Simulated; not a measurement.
# The 2H-MoSTe bilayer (2H stacking) under a gate

How does the 2H-MoSTe bilayer (2H stacking) take up charge from its gate?

Program: an electronic-structure code. Level of theory: plane-wave DFT, PBE-D3(BJ), built-in PAW. Results are calculated unless marked as measured.

## (1) Set-up

The cell holds 6 atoms: 2 Te, 2 Mo and 2 S. Its edges and angles: a = 3.365 Å, b = 3.365 Å, c = 51.249 Å, α = 90.0°, β = 90.0°, γ = 120.0°. Regions: layer 1: 2H-MoSTe, 3 atoms (1 Te, 1 Mo and 1 S); layer 2: 2H-MoSTe, 3 atoms (1 Te, 1 Mo and 1 S). Vacuum lies along c.

## (2) Relaxation

The starting cell is a guess, so the in-plane lattice and the atoms are relaxed first, with the slab cut off from its images along the normal.

The input, input.yaml:

```yaml
crystal:
  lattice:
    - [3.365, 0.0, 0.0]
    - [-1.6825, 2.9141754837, 0.0]
    - [0.0, 0.0, 51.2487031082]
  atoms:
    - { symbol: Te, position: [0.3333333333, 0.6666666667, 0.4009857568] }
    - { symbol: Mo, position: [0.0, 0.0, 0.4399495609] }
    - { symbol: S, position: [0.3333333333, 0.6666666667, 0.469267515] }
    - { symbol: Te, position: [0.0, 0.0, 0.530732485] }
    - { symbol: Mo, position: [0.3333333333, 0.6666666667, 0.5696962891] }
    - { symbol: S, position: [0.0, 0.0, 0.5990142432] }
  periodic: [true, true, false]
kpoints:
  mp_grid: { grid: [12, 12, 1] }
hamiltonian:
  xc: pbe
  dispersion: d3bj
scf:
  occupations: { method: fermi_dirac, width: 0.05 }
  convergence: { dr2_threshold: 1.0e-09 }
relax:
  f_tol: 0.004
  max_steps: 90
  cell: {}
output:
  write_potential: true
  write_density: true
  volumetric_format: npy
```

Started as:

```console
> dft run input.yaml --threads 4 --pin off --max-ram 16384MiB --backend cpu --events-out ev --progress --plain --runs-dir out
```

Numbers of over 12 decimals in the logs are rounded to 6 here.

Log:

```text
Warning: relax.cell: scf.convergence.dr2_threshold = 1e-9 eV is looser than the 1.47794085749e-10 eV advised for a relaxation that steers and ends on the stress (1e-10 eV for each atom of the cell: 6, times the square of relax.cell.stress_2d_tol = 0.05 N/m over 20.1 Å (the atoms' height at the walk's start and 5 Å past either face), 2.482e-2 GPa, over a crystal's default 0.05). What an SCF threshold leaves in a stress goes as its square root, and in the free energy as the threshold itself, and one threshold admits the most on a small cell: [figures from the program's tests cut] Set scf.convergence.dr2_threshold to 1.47794085749e-10 eV or tighter. [rest of the remark cut]
Engine: dft, aarch64-unknown-linux-gnu
Pseudopotentials: kind: paw
Pseudopotential: Te, paw, valence charge 16, recommended cutoff 420 eV (normal), Te.paw
Pseudopotential: Mo, paw, valence charge 14, recommended cutoff 420 eV (normal), Mo.paw
Pseudopotential: S, paw, valence charge 6, recommended cutoff 420 eV (normal), S.paw
Functional definition: PBE
  parameter kappa = 0.804
  parameter beta = 0.066725
  exchange = pbe_x(kappa = kappa, mu = beta*pi^2/3)
  correlation = pbe_c(beta = beta)
Crystal: 6 atoms, lattice volume = 502.555 Å³
Basis set: ecut = 420 eV, 9903 PW (Γ), exchange–correlation on 48×48×720 points (8 copies of the dense FFT grid, shifted against one another)
Bands: 44, of which v1, the nominal top of the filled ones, is band 36 counted from 1 (35 counted from 0)
Symmetry: 6 space group operations
Space group: P3m1 (ITA 156), of the structure as read, at distance tolerance 8.0e-5 Å
k-points: 19 of 144 (time reversal used)
Non-local potential: Te, projectors of the file, l = 0: 2, l = 1: 2, l = 2: 2, l = 3: 2
Non-local potential: Mo, projectors of the file, l = 0: 3, l = 1: 2, l = 2: 2, l = 3: 1
Non-local potential: S, projectors of the file, l = 0: 2, l = 1: 2, l = 2: 2
PAW form: soft (Blöchl's): semilocal exchange-correlation on the pseudo side does not see the compensation charge
PAW one-centre angular grid: Te, 590 points (default); XC on 64 Gauss nodes
PAW one-centre angular grid: Mo, 590 points (default); XC on 64 Gauss nodes
PAW one-centre angular grid: S, 110 points (default); XC on 64 Gauss nodes
Initial density: superposition of atomic densities (neutral atoms: chi_scale 0, normalization atom), corrected by the library's trained network
Initial wavefunctions: pseudopotential atomic-orbital guess
Functional: x = pbe(κ = 0.804, μ = 0.219515), c = pbe(β = 0.066725)
SCF iter   1: F=—  HF=-25681.510377 eV  |F-HF|=—  |Δ(HF+E_count)|=         —  Δρ=3.23e-3  dr2=6.53e-1  ethr=1.77e-3  ⟨swp⟩=18.1  Hψ=5760  notcnv=0
preconditioner: auto → Resta (q_TF=auto, 1.974 Å⁻¹)  ε∞=2.9  [insulator: Δε(μ)=0.619 eV  Ē_g=7.146 eV  σ=0.050 eV  W_gap=0.99  n_scr=32 (ndim 8)  ℏωp=9.9 eV  f_vac=0.727  D(μ)=0.01/eV (n_scr^D=0)  ε∞_Penn≈2.9  vacuum switching on, ρ_ref=3.7e-3 e/Å³]
SCF iter   2: F=—  HF=-25682.000260 eV  |F-HF|=—  |Δ(HF+E_count)|=   4.90e-1  Δρ=2.16e-2  dr2=9.94e1  ethr=9.07e-4  ⟨swp⟩=4.2  Hψ=1527  notcnv=0  defer=19  recentre
preconditioner: auto → LDOS  [metal: Δε(μ)=0.027 eV  Ē_g=7.134 eV  σ=0.050 eV  W_gap=0.13  n_scr=32 (ndim 8)  ℏωp=9.9 eV  f_vac=0.727  D(μ)=8.41/eV (n_scr^D=28)  β→1.0]
SCF iter   3: F=—  HF=-25681.508532 eV  |F-HF|=—  |Δ(HF+E_count)|=   4.92e-1  Δρ=2.88e-3  dr2=5.83e-1  ethr=9.07e-4  ⟨swp⟩=3.9  Hψ=1392  notcnv=0  defer=16
SCF iter   4: F=—  HF=-25681.497395 eV  |F-HF|=—  |Δ(HF+E_count)|=   1.11e-2  Δρ=2.59e-3  dr2=4.61e-1  ethr=8.10e-4  ⟨swp⟩=2.4  Hψ=1072  notcnv=0  defer=5
SCF iter   5: F=—  HF=-25681.480673 eV  |F-HF|=—  |Δ(HF+E_count)|=   1.67e-2  Δρ=1.92e-3  dr2=3.21e-1  ethr=6.41e-4  ⟨swp⟩=1.4  Hψ=828  notcnv=0  defer=8
SCF iter   6: F=—  HF=-25681.455729 eV  |F-HF|=—  |Δ(HF+E_count)|=   2.49e-2  Δρ=5.28e-4  dr2=3.07e-2  ethr=4.46e-4  ⟨swp⟩=3.1  Hψ=1258  notcnv=0  defer=10
SCF iter   7: F=—  HF=-25681.455420 eV  |F-HF|=—  |Δ(HF+E_count)|=   3.09e-4  Δρ=3.68e-4  dr2=1.92e-3  ethr=4.26e-5  ⟨swp⟩=2.5  Hψ=1253  notcnv=0  defer=11
SCF iter   8: F=—  HF=-25681.455362 eV  |F-HF|=—  |Δ(HF+E_count)|=   5.74e-5  Δρ=2.65e-4  dr2=2.32e-3  ethr=2.67e-6  ⟨swp⟩=3.1  Hψ=1460  notcnv=0  defer=11
SCF iter   9: F=—  HF=-25681.456172 eV  |F-HF|=—  |Δ(HF+E_count)|=   8.10e-4  Δρ=4.17e-4  dr2=3.61e-2  ethr=2.67e-6  ⟨swp⟩=2.3  Hψ=1053  notcnv=0  defer=11  recentre
SCF iter  10: F=—  HF=-25681.455305 eV  |F-HF|=—  |Δ(HF+E_count)|=   8.67e-4  Δρ=1.66e-4  dr2=1.30e-3  ethr=2.67e-6  ⟨swp⟩=2.5  Hψ=1061  notcnv=0  defer=11
SCF iter  11: F=—  HF=-25681.455290 eV  |F-HF|=—  |Δ(HF+E_count)|=   1.55e-5  Δρ=6.22e-5  dr2=2.67e-5  ethr=1.80e-6  ⟨swp⟩=1.4  Hψ=907  notcnv=0  defer=11
SCF iter  12: F=—  HF=-25681.455270 eV  |F-HF|=—  |Δ(HF+E_count)|=   1.92e-5  Δρ=3.34e-5  dr2=2.67e-5  ethr=3.70e-8  ⟨swp⟩=3.1  Hψ=1681  notcnv=0  defer=11
SCF iter  13: F=—  HF=-25681.455271 eV  |F-HF|=—  |Δ(HF+E_count)|=   8.53e-7  Δρ=1.63e-5  dr2=3.46e-5  ethr=3.70e-8  ⟨swp⟩=1.9  Hψ=983  notcnv=0  defer=11
SCF iter  14: F=—  HF=-25681.455274 eV  |F-HF|=—  |Δ(HF+E_count)|=   3.30e-6  Δρ=9.88e-6  dr2=1.32e-5  ethr=3.70e-8  ⟨swp⟩=1.8  Hψ=959  notcnv=0  defer=11
SCF iter  15: F=—  HF=-25681.455260 eV  |F-HF|=—  |Δ(HF+E_count)|=   1.42e-5  Δρ=3.72e-6  dr2=1.48e-6  ethr=1.84e-8  ⟨swp⟩=1.9  Hψ=1091  notcnv=0  defer=11
SCF iter  16: F=—  HF=-25681.455134 eV  |F-HF|=—  |Δ(HF+E_count)|=   1.26e-4  Δρ=1.08e-6  dr2=9.47e-9  ethr=2.06e-9  ⟨swp⟩=1.9  Hψ=1072  notcnv=0  defer=11
SCF iter  17: F=—  HF=-25681.455134 eV  |F-HF|=—  |Δ(HF+E_count)|=   4.56e-9  Δρ=6.01e-7  dr2=7.33e-9  ethr=1.31e-11  ⟨swp⟩=4.1  Hψ=1961  notcnv=0  defer=11
SCF iter  18: F=—  HF=-25681.455134 eV  |F-HF|=—  |Δ(HF+E_count)|=   3.11e-9  Δρ=5.39e-7  dr2=1.15e-8  ethr=1.02e-11  ⟨swp⟩=3.2  Hψ=1529  notcnv=0  defer=11
SCF iter  19: F=-25681.455134 eV  HF=-25681.455134 eV  |F-HF|=1.82e-10  |Δ(HF+E_count)|=  4.00e-10  Δρ=2.12e-7  dr2=8.11e-10  ethr=1.39e-12  ⟨swp⟩=11.2  Hψ=6568  notcnv=0
SCF 1 converged in 19 iterations: F = -25681.455134 eV  dr2 = 8.11e-10
  greatest PAW one-centre occupation: 0.998 electrons in one spin orbital (limit 2), on the Mo atom at site 4 (counted from 0), in its partial waves of l = 0
relax step   1: F+E_penalty+E_count = -25681.45513420 eV  Δ(F+E_penalty+E_count) = +0.000e0 eV  max|allowed force component| = 1.124e0 eV/Å  Δτ_max = 0.0000 Å  P = -6.993 N/m  Ω = 502.555 Å³  fix = [c, alpha, beta]  reactions: c +0.000 N/m  (19 SCF iters, accepted)
Crystal: 6 atoms, lattice volume = 490.832 Å³
[...]
SCF iter   9: F=—  HF=-25681.618958 eV  |F-HF|=—  |Δ(HF+E_count)|=   1.23e-4  Δρ=3.68e-6  dr2=1.70e-7  ethr=3.15e-9  ⟨swp⟩=2.8  Hψ=1302  notcnv=0  defer=22
SCF iter  10: F=—  HF=-25681.618958 eV  |F-HF|=—  |Δ(HF+E_count)|=   1.58e-7  Δρ=1.43e-6  dr2=1.40e-8  ethr=2.36e-10  ⟨swp⟩=3.6  Hψ=1824  notcnv=0  defer=22
SCF iter  11: F=—  HF=-25681.618958 eV  |F-HF|=—  |Δ(HF+E_count)|=   1.52e-8  Δρ=6.47e-7  dr2=6.27e-9  ethr=1.94e-11  ⟨swp⟩=3.1  Hψ=1503  notcnv=0  defer=22
SCF iter  12: F=—  HF=-25681.618958 eV  |F-HF|=—  |Δ(HF+E_count)|=   4.64e-9  Δρ=3.13e-7  dr2=1.63e-9  ethr=8.71e-12  ⟨swp⟩=2.8  Hψ=1224  notcnv=0  defer=22
SCF iter  13: F=-25681.618958 eV  HF=-25681.618958 eV  |F-HF|=9.90e-10  |Δ(HF+E_count)|=  7.71e-10  Δρ=1.45e-7  dr2=2.06e-10  ethr=1.39e-12  ⟨swp⟩=12.1  Hψ=6047  notcnv=0
SCF 3 converged in 13 iterations: F = -25681.618958 eV  dr2 = 2.06e-10
relax step   3: F+E_penalty+E_count = -25681.61895812 eV  Δ(F+E_penalty+E_count) = -1.638e-1 eV  max|allowed force component| = 2.913e-1 eV/Å  Δτ_max = 0.0950 Å  P = -1.354 N/m  Ω = 491.226 Å³  energy of the carried Pulay correction = +4.599e-4 eV  fix = [c, alpha, beta]  reactions: c -0.000 N/m  (13 SCF iters, accepted)
[...]
relax step   4: F+E_penalty+E_count = -25681.62974498 eV  Δ(F+E_penalty+E_count) = -1.079e-2 eV  max|allowed force component| = 4.160e-2 eV/Å  Δτ_max = 0.0958 Å  P = -0.046 N/m  Ω = 491.139 Å³  energy of the carried Pulay correction = +4.634e-4 eV  fix = [c, alpha, beta]  reactions: c -0.000 N/m  (12 SCF iters, accepted)
[...]
relax step   5: F+E_penalty+E_count = -25681.63037177 eV  Δ(F+E_penalty+E_count) = -6.268e-4 eV  max|allowed force component| = 1.816e-2 eV/Å  Δτ_max = 0.0175 Å  P = -0.067 N/m  Ω = 490.785 Å³  energy of the carried Pulay correction = +4.780e-4 eV  fix = [c, alpha, beta]  reactions: c -0.000 N/m  (10 SCF iters, accepted)
[...]
relax step   6: F+E_penalty+E_count = -25681.63046107 eV  Δ(F+E_penalty+E_count) = -8.931e-5 eV  max|allowed force component| = 2.689e-3 eV/Å  Δτ_max = 0.0058 Å  P = -0.011 N/m  Ω = 490.377 Å³  energy of the carried Pulay correction = +4.947e-4 eV  fix = [c, alpha, beta]  reactions: c -0.000 N/m  (9 SCF iters, accepted)
Initial wavefunctions: pseudopotential atomic-orbital guess (no wavefunctions were taken with the density)
iter 1 solved again at ethr=1.08e-7 eV; its pass at ethr=3.10e-3 eV (dr2=7.74e-5 eV) is discarded
SCF iter   1: F=—  HF=-25681.630179 eV  |F-HF|=—  |Δ(HF+E_count)|=         —  Δρ=1.69e-5  dr2=1.97e-7  ethr=1.08e-7  ⟨swp⟩=6.2  Hψ=9945  notcnv=0
preconditioner: auto → LDOS  [insulator: Δε(μ)=0.184 eV  Ē_g=7.447 eV  σ=0.050 eV  W_gap=0.64  n_scr=32 (ndim 8)  ℏωp=10.1 eV  f_vac=0.733  D(μ)=0.62/eV (n_scr^D=6)  ε∞_Penn≈2.8  β→1.0]
SCF iter   2: F=—  HF=-25681.629947 eV  |F-HF|=—  |Δ(HF+E_count)|=   2.32e-4  Δρ=3.65e-6  dr2=7.69e-8  ethr=2.74e-10  ⟨swp⟩=4.4  Hψ=2534  notcnv=0
SCF iter   3: F=—  HF=-25681.629947 eV  |F-HF|=—  |Δ(HF+E_count)|=  3.13e-10  Δρ=3.08e-6  dr2=3.32e-7  ethr=1.07e-10  ⟨swp⟩=2.8  Hψ=1696  notcnv=0  recentre
SCF iter   4: F=—  HF=-25681.629947 eV  |F-HF|=—  |Δ(HF+E_count)|=   1.35e-8  Δρ=1.94e-6  dr2=9.97e-8  ethr=1.07e-10  ⟨swp⟩=4.0  Hψ=2176  notcnv=0
SCF iter   5: F=—  HF=-25681.629946 eV  |F-HF|=—  |Δ(HF+E_count)|=   7.14e-9  Δρ=5.52e-7  dr2=5.95e-9  ethr=1.07e-10  ⟨swp⟩=2.0  Hψ=930  notcnv=0
SCF iter   6: F=-25681.629947 eV  HF=-25681.629946 eV  |F-HF|=3.82e-10  |Δ(HF+E_count)|=  4.73e-11  Δρ=1.39e-7  dr2=5.51e-11  ethr=1.39e-12  ⟨swp⟩=15.2  Hψ=8246  notcnv=0
SCF 7 converged in 6 iterations: F = -25681.629947 eV  dr2 = 5.51e-11
relax step   7: F+E_penalty+E_count = -25681.62994650 eV  Δ(F+E_penalty+E_count) = +5.146e-4 eV  max|allowed force component| = 2.765e-3 eV/Å  Δτ_max = 0.0000 Å  P = -0.009 N/m  Ω = 490.377 Å³  fix = [c, alpha, beta]  reactions: c -0.000 N/m  stress off target by 8.60e-3 N/m on what of the cell is left free  SCF on the basis re-selected at this cell (its energy is not comparable with the rows above)  (6 SCF iters)
basis re-selected at this cell: Δ(F+E_penalty+E_count) = +5.146e-4 eV, ΔP = +0.002 N/m vs the last step (what re-selecting the basis moved, of the pressure what is left beyond the Pulay correction that the steps carried, after the strain that the cell walked since its last selection, with what the two solves' SCF thresholds leave and, on support functions, any second-order correction that the steps lacked; it is no m [...]
WARN: The output density's exchange-correlation potential varies sharply where the density is thin. Do not read a vacuum level from v_tot or v_xc, or from such a field of the output density. On a cell that repeats whose density bears no net charge and no dipole along the vacuum's axis use v_es (v_loc + v_h of the components); under efield.dipole_correction with no amplitude use v_es + v_field, which holds any externa [...]
SCF converged after 6 iterations
Free energy (F): -25681.629947 eV
Harris-Foulkes:  -25681.629946 eV  (|F-HF|=3.82e-10)
Internal energy: -25681.623595 eV  (E = F + TS)
E sigma→0 (E₀):  -25681.626771 eV
Entropy (-TS):   -0.006352 eV (-1.059 meV/atom)
Fermi energy:    -4.588789 eV
--- Per-component energies (eV) ---
  E_band       = -1947.816216
  E_kinetic    = 1461.427995
  E_local      = -435750.223801  (includes V_loc(G=0)·N_el)
  E_nonlocal   = -277.145169
  E_hartree    = 217260.249077
  E_xc         = -811.810955
  E_vxc        = -844.027922  (∫ρ·V_xc dr)
  E_paw        = -16928.422500  (= ΣΔE_a)
  E_vpaw       = -1058.344537  (= ΣTr[D̂ρ^β])
  E_aug_tail   = -0.000285  (compensation charges beyond the density's cutoff)
  E_ewald      = 209366.871055
  E_disp       = -2.569012  (pairwise vdW)
  E_smearing   = -0.006352  (= −TS)
  E_closure    = 0.000000  (closes the sum)
  Σ components = -25681.629947   (vs F -25681.629947, Δ=0.00e0)
--- Forces (eV/Å), atoms counted from 1 ---
  atom   1  Te     0.00000000     0.00000000    -0.00276521
  atom   2  Mo     0.00000000     0.00000000     0.00165241
  atom   3  S      0.00000000     0.00000000     0.00138874
  atom   4  Te     0.00000000     0.00000000    -0.00257196
  atom   5  Mo     0.00000000     0.00000000     0.00241736
  atom   6  S      0.00000000     0.00000000    -0.00012333
  max |Σ_I F_I| component: 1.99e-6 eV/Å
--- 2D stress c σ (N/m, compression-positive) ---
       -0.008599       0.000000      -0.000000
        0.000000      -0.008599      -0.000000
       -0.000000      -0.000000      -0.000000
  P = ½ c Tr σ = -0.0086 N/m
--- Band table (eV; the first three rows and the last of 19) ---
  k-point 0: bands = [... 32 lower, -5.5861, -5.5861, -5.1763, -4.6300, -3.1000, -3.1000, -2.0540, -2.0540, ... 4 higher]
  k-point 1: bands = [... 32 lower, -5.7952, -5.6710, -5.2228, -4.6818, -3.1667, -3.0490, -2.5394, -2.1917, ... 4 higher]
  k-point 2: bands = [... 32 lower, -6.1991, -5.7970, -5.6347, -4.8934, -3.6592, -3.1244, -3.0928, -2.5769, ... 4 higher]
  k-point 18: bands = [... 32 lower, -7.5994, -6.7320, -5.9721, -5.0221, -4.4464, -3.5838, -3.4819, -2.7548, ... 4 higher]
  the weakly bound empty levels are not read free of the cell's end (no_gap_told)
--- Relaxed structure (6 steps of the walk, 5 accepted, 1 SCFs on fresh bases) ---
  F+E_penalty+E_count = -25681.62994650 eV   max|allowed force component| = 2.765e-3 eV/Å   (the final SCF, on the basis selected at the relaxed cell)
  cell:  # Å, volume = 490.3771 Å³
    - [3.323979, 0, 0]
    - [-1.661990, 2.878651, 0]
    - [0, 0, 51.2487031082]
  atoms:
    - { symbol: Te, position: [0.333333, 0.666667, 0.404253] }
    - { symbol: Mo, position: [0, -2.775557561562891e-17, 0.441562] }
    - { symbol: S, position: [0.333333, 0.666667, 0.470405] }
    - { symbol: Te, position: [0, -2.775557561562891e-17, 0.529971] }
    - { symbol: Mo, position: [0.333333, 0.666667, 0.567335] }
    - { symbol: S, position: [0, -2.775557561562891e-17, 0.596120] }
```

Wall time 86 s (4 threads of Arm Neoverse V2, shared host); peak memory 1 GiB; 5.5 min of CPU time.

The steps of the relaxation:

| step | energy less that of the first step (eV) | largest force component (eV/Å) | volume (Å³) |
| --- | --- | --- | --- |
| 1 | 0.0000 | 1.1240 | 502.55 |
| 2 | 0.2090 | 2.4988 | 490.83 |
| 3 | -0.1638 | 0.2913 | 491.23 |
| 4 | -0.1746 | 0.0416 | 491.14 |
| 5 | -0.1752 | 0.0182 | 490.78 |
| 6 | -0.1753 | 0.0027 | 490.38 |
| 7* | -0.1748 | 0.0028 | 490.38 |

Relaxation steps marked * repeat the geometry before them on a plane-wave basis chosen anew for their cell, so energy and pressure can jump there. Relaxation step 2 was tried and not accepted.

Forces are held to the 6 operations that the run works with; a distortion that breaks them can't arise in this run.

| cell as run | before | after | change |
| --- | --- | --- | --- |
| a (Å) | 3.365 | 3.324 | -1.2 % |
| b (Å) | 3.365 | 3.324 | -1.2 % |

The atoms that moved most (Å, along periodic axes as changes of fractional coordinates times the final cell, across vacuum about the mean position):

| atom | dx | dy | dz | length |
| --- | --- | --- | --- | --- |
| Te1 | 0.000 | 0.000 | 0.167 | 0.167 |
| S6 | 0.000 | 0.000 | -0.148 | 0.148 |
| Mo5 | 0.000 | 0.000 | -0.121 | 0.121 |
| Mo2 | 0.000 | 0.000 | 0.083 | 0.083 |
| S3 | 0.000 | 0.000 | 0.058 | 0.058 |
| Te4 | 0.000 | 0.000 | -0.039 | 0.039 |

Final coordinates:

```cif
data_structure
_symmetry_space_group_name_H-M 'P 1'
_symmetry_Int_Tables_number 1
_cell_length_a 3.3240
_cell_length_b 3.3240
_cell_length_c 51.2487
_cell_angle_alpha 90.000
_cell_angle_beta 90.000
_cell_angle_gamma 120.000
_cell_volume 490.38
loop_
_atom_site_label
_atom_site_type_symbol
_atom_site_fract_x
_atom_site_fract_y
_atom_site_fract_z
_atom_site_occupancy
Te1 Te 0.33333 0.66667 0.40425 1
Mo2 Mo 0.00000 0.00000 0.44156 1
S3 S 0.33333 0.66667 0.47041 1
Te4 Te 0.00000 0.00000 0.52997 1
Mo5 Mo 0.33333 0.66667 0.56734 1
S6 S 0.00000 0.00000 0.59612 1
```

This step gave:

* energy at zero smearing: -25681.6268 eV

The lattice constant a goes from 3.365 to 3.324 Å.

(Part 1 of 3 ends here.)

[Logs are printed without paths, hosts, clocks, repeated set-up lines and the standing remarks that a program may print on its own settings, such as how far it seeks lower states.]

[Hosts, paths, dates, database ids (printed as entryN), source tags and the programs' standing remarks are cut or masked in the printed files.]

[Maps of the electrostatic potential energy from the program leave out the sawtooth potential of an applied field or a dipole correction, so their vacuum need not be flat; planar profiles and work functions include it.]
